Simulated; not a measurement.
# Al in Cu(111), 2x2: scattering by a point defect

Aim: the resistance that Al in Cu(111), 2x2 adds to the host.

Method: plane-wave DFT, PBE, PAW files; ballistic transport by layer matching (Landauer), zero bias; PAW set soft_1, in the first sound run; inputs show where later runs differ.

Report form: the programs' logs are mostly left out.

### 1. Starting point

The cell holds 44 atoms: 43 Cu and 1 Al. Cell: a = 5.112 Å, b = 5.112 Å, c = 23.005 Å, α = 86.8°, β = 93.2°, γ = 120.0°. It derives from Cu. Regions: lead, 24 atoms (24 Cu); scattering region, 20 atoms (19 Cu and 1 Al). The structure is stacked along c, and the current runs across the ab planes.

### 2. Transmission at ideal sites

The defect sits in one plane of the supercell, all atoms on ideal sites; the layers about the cell's end are the lead. The mesh across the current, 12×12, is finer than the density's, because channels open and close sharply across the zone. Energies from -0.1 to 0.1 eV in steps of 0.05 eV are too few for the program's thermal sum, so it prints no conductance; for a metal the transmission near the Fermi level serves, at a fraction of the cost.

Contents of input.yaml:

```yaml
crystal:
  lattice:
    - [5.1123254594, 0.0, 0.0]
    - [-2.5561627297, 4.4274037203, 0.0]
    - [-1.2780813649, 0.73790062, 22.9580794202]
  atoms:
    - { symbol: Cu, position: [0.0075757576, 0.9924242424, 0.0454545455] }
    - { symbol: Cu, position: [0.0075757576, 0.4924242424, 0.0454545455] }
    - { symbol: Cu, position: [0.5075757576, 0.9924242424, 0.0454545455] }
    - { symbol: Cu, position: [0.5075757576, 0.4924242424, 0.0454545455] }
    - { symbol: Cu, position: [0.1893939394, 0.3106060606, 0.1363636364] }
    - { symbol: Cu, position: [0.1893939394, 0.8106060606, 0.1363636364] }
    - { symbol: Cu, position: [0.6893939394, 0.3106060606, 0.1363636364] }
    - { symbol: Cu, position: [0.6893939394, 0.8106060606, 0.1363636364] }
[... 32 atom lines left out ...]
    - { symbol: Cu, position: [0.3257575758, 0.1742424242, 0.9545454545] }
    - { symbol: Cu, position: [0.3257575758, 0.6742424242, 0.9545454545] }
    - { symbol: Cu, position: [0.8257575758, 0.1742424242, 0.9545454545] }
    - { symbol: Cu, position: [0.8257575758, 0.6742424242, 0.9545454545] }
kpoints:
  mp_grid: { grid: [5, 5, 1] }
hamiltonian:
  xc: pbe
  pseudopotentials: { kind: paw, paw: { folder: soft_1 } }
scf:
  occupations: { method: fermi_dirac, width: 0.1 }
output:
  transmission: { leads: [[0, 4]], kmesh: [12, 12], e_range: [-0.1, 0.1], de: 0.05 }
  write_potential: true
  write_density: true
  volumetric_format: npy
  elf: true
```

Launch:

```sh
$ dft run input.yaml --threads 4 --pin off --max-ram 15360MiB --backend cpu --events-out ev --progress --plain --runs-dir out
```

Elapsed: 4.6 min, on 4 threads of Arm Neoverse V2, shared host; peak memory 5.1 GiB.

Numbers from this step:

```yaml
free_energy: -285421.2123 eV
energy_at_zero_smearing: -285420.9710 eV
fermi_energy: 16.25 eV
cell_area: 22.63 Å²
transmission_per_spin_nearest_the_fermi_level: 2.936
open_channels_per_spin_nearest_the_fermi_level: 3.146
step_of_the_lead_s_potential: 3.6 meV
```

Per spin. Transmission, zone mean against energy, zero at the Fermi level:

```csv
energy (eV),"transmission, zone mean"
-0.1000,2.92
-0.0500,2.94
0.0000,2.94
0.0500,2.93
0.1000,2.93
```

Per spin. The open channels, zone mean, lead by energy, zero at the Fermi level:

```
energy (eV)  open channels, zone mean, lead
    -0.1000                            3.13
    -0.0500                            3.15
     0.0000                            3.15
     0.0500                            3.15
     0.1000                            3.15
```

Transmission over k1 and k2. At 0.0000 eV from the Fermi level.

Ten even steps from '0' (1.53) to '9' (3.77):
```
696666966666
669555966666
665944956666
665455545666
665452254566
999952025999
666545225456
666654555456
666665944956
666666955596
666666966669
966666966666
```
Columns: k1 (b1) from -0.5 to 0.417; rows upwards: k2 (b2) from -0.5 to 0.417.

Open channels over k1 and k2. At 0.0000 eV from the Fermi level.

Values, 12 rows by 12 columns:
```
3.00 4.00 3.00 3.00 3.00 3.00 4.00 3.00 3.00 3.00 3.00 3.00
3.00 3.00 4.00 3.00 3.00 3.00 4.00 3.00 3.00 3.00 3.00 3.00
3.00 3.00 3.00 4.00 3.00 3.00 4.00 3.00 3.00 3.00 3.00 3.00
3.00 3.00 3.00 3.00 3.00 3.00 3.00 3.00 3.00 3.00 3.00 3.00
3.00 3.00 3.00 3.00 3.00 3.00 3.00 3.00 3.00 3.00 3.00 3.00
4.00 4.00 4.00 4.00 3.00 3.00 3.00 3.00 3.00 4.00 4.00 4.00
3.00 3.00 3.00 3.00 3.00 3.00 3.00 3.00 3.00 3.00 3.00 3.00
3.00 3.00 3.00 3.00 3.00 3.00 3.00 3.00 3.00 3.00 3.00 3.00
3.00 3.00 3.00 3.00 3.00 3.00 4.00 3.00 3.00 4.00 3.00 3.00
3.00 3.00 3.00 3.00 3.00 3.00 4.00 3.00 3.00 3.00 4.00 3.00
3.00 3.00 3.00 3.00 3.00 3.00 4.00 3.00 3.00 3.00 3.00 4.00
4.00 3.00 3.00 3.00 3.00 3.00 4.00 3.00 3.00 3.00 3.00 3.00
```
Columns: k1 (b1) from -0.5 to 0.417; rows upwards: k2 (b2) from -0.5 to 0.417.

Valence density in the ca plane at fractional y = 0.083, with atoms of Al and Cu within 0.2 Å of it. It is the smooth field of the valence electrons, not physical close to the nuclei.

Ten steps, logarithmic in the rise over the least value, from '0' (0 e/Å³) to '9' (49 e/Å³), each cell a mean:
```
00000025531000000000001489620000000000003786
00000148851000000000001489620000000011001453
00000147841000000000000245310011000122100111
00000024420012110011100011100111101243100000
00000001100023310012100000000111101233100111
00100000000124310011100000000011000111001454
00000001110012110001000000000000000000003796
00000025531000000000000000000000000000003786
00000148851000000000000000000000000011001453
00000147841000000000000000000011000122100111
00000024420012110011100000000111101243100000
00000001100023310012100000000111101233100111
00100000000124310011100012100011000111001454
00000001110012110001000246410000000000003796
```
Columns run along c (16.0 Å, from fractional 0.11 to 0.80 of the cell), rows up along a (5.1 Å). Atoms in or near the plane, at fractional coordinates: Al at (0.50, 0.42), Cu at (0.50, 0.92), Cu at (0.77, 0.46), Cu at (0.77, 0.96).

ELF in the ca plane at fractional y = 0.083, with atoms of Al and Cu within 0.2 Å of it. It is the smooth field of the valence electrons, not physical close to the nuclei.

Ten even steps from '0' (0.06) to '9' (0.65), each cell a mean:
```
32233211211222223333332159212333333333321362
22233115621333333333332157212332232212221111
22233114411322222222232111122211222111122212
32233211112211112211123222232111122111123222
32222221222211112211123555653111122111122111
22112322233111112211125766764211222111221111
22222211112211112222247510276422232222321372
32233211211222223333467303057543333333321362
22233115621333333333467301067432232212221111
22233114411222222222347521475321222111122212
32233211112211112211235777763211122111123222
32222221222211112211123555442111122111122111
22112322233111112211123222222211222111221111
22222211112211112222222112112322232222321372
```
Columns run along c (16.0 Å, from fractional 0.11 to 0.80 of the cell), rows up along a (5.1 Å). Atoms in or near the plane, at fractional coordinates: Al at (0.50, 0.42), Cu at (0.50, 0.92), Cu at (0.77, 0.46), Cu at (0.77, 0.96).

Electrostatic potential energy in the ca plane at fractional y = 0.083, with atoms of Al and Cu within 0.2 Å of it. With pseudopotentials it is smooth inside the atoms' cores, unlike the true potential.

Ten even steps from '0' (-44 eV) to '9' (19 eV), each cell a mean:
```
99999962258999999999998400169999999999995001
99999830027999999999998400179999999988997435
99999830038999999999999733589988999756899888
99999964469986789988899988899877898634799999
99999998899963479986799999999877899645899878
99899999999853479987899877899988999878997424
99999998789976799999998778779999999999995000
99999962258999999999998799879999999999995001
99999830027999999999998799879999999988997435
99999830038999999999998777789988999756899888
99999964469986789988899888899877898634799999
99999998899963479986799999999877899645899878
99899999999853479987899977899988999878997424
99999998789976799999999721489999999999995000
```
Columns run along c (16.0 Å, from fractional 0.11 to 0.80 of the cell; values clipped at the 3rd and 97th percentile), rows up along a (5.1 Å). Atoms in or near the plane, at fractional coordinates: Al at (0.50, 0.42), Cu at (0.50, 0.92), Cu at (0.77, 0.46), Cu at (0.77, 0.96).

Over the solved energies the transmission per spin lies between 2.92 and 2.94, out of 3.14 channels of the lead on average (up to 3.15).

### 3. Resistance at ideal sites

This step: plane-wave DFT, PBE, PAW files; ballistic transport by layer matching (Landauer), zero bias; area resistance of the defect plane and resistivity an atomic per cent; PAW set soft_1.

Numbers from this step:

| Quantity | Value |
| --- | --- |
| area resistance | 0.06664 fΩ m² |
| T over the leads' mean channel count | 0.9330 |
| resistivity per at.% scaled from this dense plane, with the factor 3/4 for isotropic scattering | 0.9578 µΩ cm |

Averaged over the energies near the Fermi level, 93.3 % of the channels pass, which makes 0.0666 fΩ m².

By hand, with T and the leads' channels N averaged over the energies near the Fermi level: RA = A (h/2e²)(1/T − 1/N) = 22.63×10⁻²⁰ m² × 12 906 Ω × (1/2.935 − 1/3.146) = 0.0666 fΩ m². Per atomic per cent: RA × A / V_atom × 0.01 × 3/4 = 0.958 µΩ cm, with the host's V_atom = 11.81 Å³.

### 4. Relaxing the neighbours

The neighbours of the defect are let go while the lead's layers stay on their sites, since a lead must repeat to 0.01 Å.

This step: plane-wave DFT, PBE, PAW files; relaxation with the lead's layers held; PAW set soft_1.

input.yaml, as its differences from that of step 2:

```diff
@@ -57,7 +57,6 @@
   occupations: { method: fermi_dirac, width: 0.1 }
-output:
-  transmission: { leads: [[0, 4]], kmesh: [12, 12], e_range: [-0.1, 0.1], de: 0.05 }
-  write_potential: true
-  write_density: true
-  volumetric_format: npy
-  elf: true
+relax:
+  f_tol: 0.03
+  max_steps: 40
+  constraints:
+    - { sites: [0, 1, 2, 3, 4, 5, 6, 7, 8, 9, 10, 11, 32, 33, 34, 35, 36, 37, 38, 39, 40, 41, 42, 43] }
```

Run time: 2.9 min. Hardware: 4 threads; peak memory 5.2 GiB.

The steps of the relaxation:

```csv
step,energy less that of the first step (eV),largest force component (eV/Å)
1,0.0000,0.0977
2,-0.0060,0.0560
3,-0.0089,0.0028
```

Forces are held to the 4 operations that the run works with; a distortion that breaks them can't arise in this run.

The atoms that moved most (Å):

| atom | dx | dy | dz | length |
| --- | --- | --- | --- | --- |
| Cu25 | -0.004 | -0.001 | 0.018 | 0.019 |
| Cu28 | -0.001 | 0.004 | 0.018 | 0.019 |
| Cu19 | 0.004 | 0.001 | -0.018 | 0.019 |
| Cu18 | 0.001 | -0.004 | -0.018 | 0.019 |
| Cu27 | 0.002 | -0.001 | 0.018 | 0.019 |
| Cu17 | -0.002 | 0.001 | -0.018 | 0.019 |
| Cu26 | -0.001 | 0.001 | 0.017 | 0.017 |
| Cu20 | 0.001 | -0.001 | -0.017 | 0.017 |

This step gave:

- free energy: -285421.2212 eV
- energy at zero smearing: -285420.9802 eV

The largest force component on a free atom ends at 0.0028 eV/Å, under the tolerance of 0.03, after 3 steps.

### 5. Transmission after relaxation, relaxed yes

The transmission is solved again on the relaxed atoms.

This step: plane-wave DFT, PBE, PAW files; ballistic transport by layer matching (Landauer), zero bias; PAW set soft_1.

Contents of input.yaml:

```yaml
crystal:
  lattice:
    - [5.1123254594, 0.0, 0.0]
    - [-2.5561627297, 4.4274037203, 0.0]
    - [-1.2780813649, 0.73790062, 22.9580794202]
  atoms:
    - { symbol: Cu, position: [0.0075757576, 0.9924242424, 0.0454545455] }
    - { symbol: Cu, position: [0.0075757576, 0.4924242424, 0.0454545455] }
    - { symbol: Cu, position: [0.5075757576, 0.9924242424, 0.0454545455] }
    - { symbol: Cu, position: [0.5075757576, 0.4924242424, 0.0454545455] }
    - { symbol: Cu, position: [0.1893939394, 0.3106060606, 0.1363636364] }
    - { symbol: Cu, position: [0.1893939394, 0.8106060606, 0.1363636364] }
    - { symbol: Cu, position: [0.6893939394, 0.3106060606, 0.1363636364] }
    - { symbol: Cu, position: [0.6893939394, 0.8106060606, 0.1363636364] }
[... 32 atom lines left out ...]
    - { symbol: Cu, position: [0.3257575758, 0.1742424242, 0.9545454545] }
    - { symbol: Cu, position: [0.3257575758, 0.6742424242, 0.9545454545] }
    - { symbol: Cu, position: [0.8257575758, 0.1742424242, 0.9545454545] }
    - { symbol: Cu, position: [0.8257575758, 0.6742424242, 0.9545454545] }
kpoints:
  mp_grid: { grid: [5, 5, 1] }
hamiltonian:
  xc: pbe
  pseudopotentials: { kind: paw, paw: { folder: soft_1 } }
scf:
  occupations: { method: fermi_dirac, width: 0.1 }
output:
  transmission:
    leads: [[0, 4]]
    kmesh: [10, 10]
    e_range: [-0.05, 0.05]
    de: 0.05
  write_potential: true
  write_density: true
  volumetric_format: npy
```

It took 3.8 min on 4 threads; peak memory 5.1 GiB; 15 min of CPU time.

Numbers from this step:

```yaml
transmission_per_spin_nearest_the_fermi_level: 2.925
open_channels_per_spin_nearest_the_fermi_level: 3.21
step_of_the_lead_s_potential: 4.2 meV
```

Per spin. The transmission, zone mean by energy, zero at the Fermi level:

```
energy (eV)  transmission, zone mean
    -0.0500                     2.94
     0.0000                     2.93
     0.0500                     2.96
```

Transmission over k1 and k2. At 0.0000 eV from the Fermi level.

Values, 10 rows by 10 columns:
```
2.81 3.74 2.73 2.90 2.74 3.74 2.80 2.94 2.94 2.94
2.93 2.73 3.66 2.77 2.77 3.66 2.74 2.92 2.94 2.94
2.93 2.90 2.77 3.16 2.39 3.16 2.77 2.90 2.92 2.94
2.80 2.74 2.77 2.39 2.43 2.42 2.40 2.77 2.74 2.80
3.75 3.74 3.66 3.16 2.42 1.51 2.42 3.16 3.66 3.74
2.80 2.80 2.74 2.77 2.40 2.42 2.43 2.39 2.77 2.74
2.93 2.94 2.92 2.90 2.77 3.16 2.39 3.16 2.77 2.90
2.93 2.94 2.94 2.92 2.74 3.66 2.77 2.77 3.66 2.73
2.81 2.94 2.94 2.94 2.80 3.74 2.74 2.90 2.73 3.74
3.74 2.81 2.93 2.93 2.80 3.75 2.80 2.93 2.93 2.81
```
Columns: k1 (b1) from -0.5 to 0.4; rows upwards: k2 (b2) from -0.5 to 0.4.

Over the solved energies the transmission per spin lies between 2.93 and 2.96, out of 3.21 channels of the lead on average (up to 3.21).

### 6. Resistance after relaxation

This step: plane-wave DFT, PBE, PAW files; ballistic transport by layer matching (Landauer), zero bias; area resistance of the defect plane and resistivity an atomic per cent; PAW set soft_1.

Numbers from this step:

```
area resistance                                                                                 : 0.08302 fΩ m²
T over the leads' mean channel count                                                            : 0.9164
resistivity per at.% scaled from this dense plane, with the factor 3/4 for isotropic scattering : 1.193 µΩ cm
```

Averaged over the energies near the Fermi level, 91.6 % of the channels pass, which makes 0.0830 fΩ m², against 0.0666 on ideal sites.

### 7. Results

- share of channels that pass, rigid: 0.933
- area resistance, rigid: 0.0666 fΩ m²
- resistivity per at.% from the area resistance, times 3/4, rigid: 0.958 µΩ cm
- share of channels that pass, relaxed: 0.916
- area resistance, relaxed: 0.0830 fΩ m²
- resistivity per at.% from the area resistance, times 3/4, relaxed: 1.19 µΩ cm

What this shows: The plane of defects adds 0.083 fΩ m². Scaled to one atomic per cent that is 1.6 µΩ cm as it stands and 1.2 with the factor 3/4 for isotropic scattering on a spherical Fermi surface. These are rough estimates of the dilute value, not bounds. One Al in each 2x2 cell reflects 8.4 % of the lead's channels. The relaxed cell differs by 25 % in resistance; between the two runs the lead's own channel count goes from 3.15 to 3.21, so sampling may have a part in it. The defects form a dense periodic sheet that scatters coherently, unlike a dilute random alloy. T and N are means over the solved energies nearest the Fermi level.

[Logs are printed without paths, hosts, clocks, repeated set-up lines and the standing remarks that a program may print on its own settings, such as how far it seeks lower states.]

[Hosts, paths, dates, database ids (printed as entryN), source tags and the programs' standing remarks are cut or masked in the printed files.]
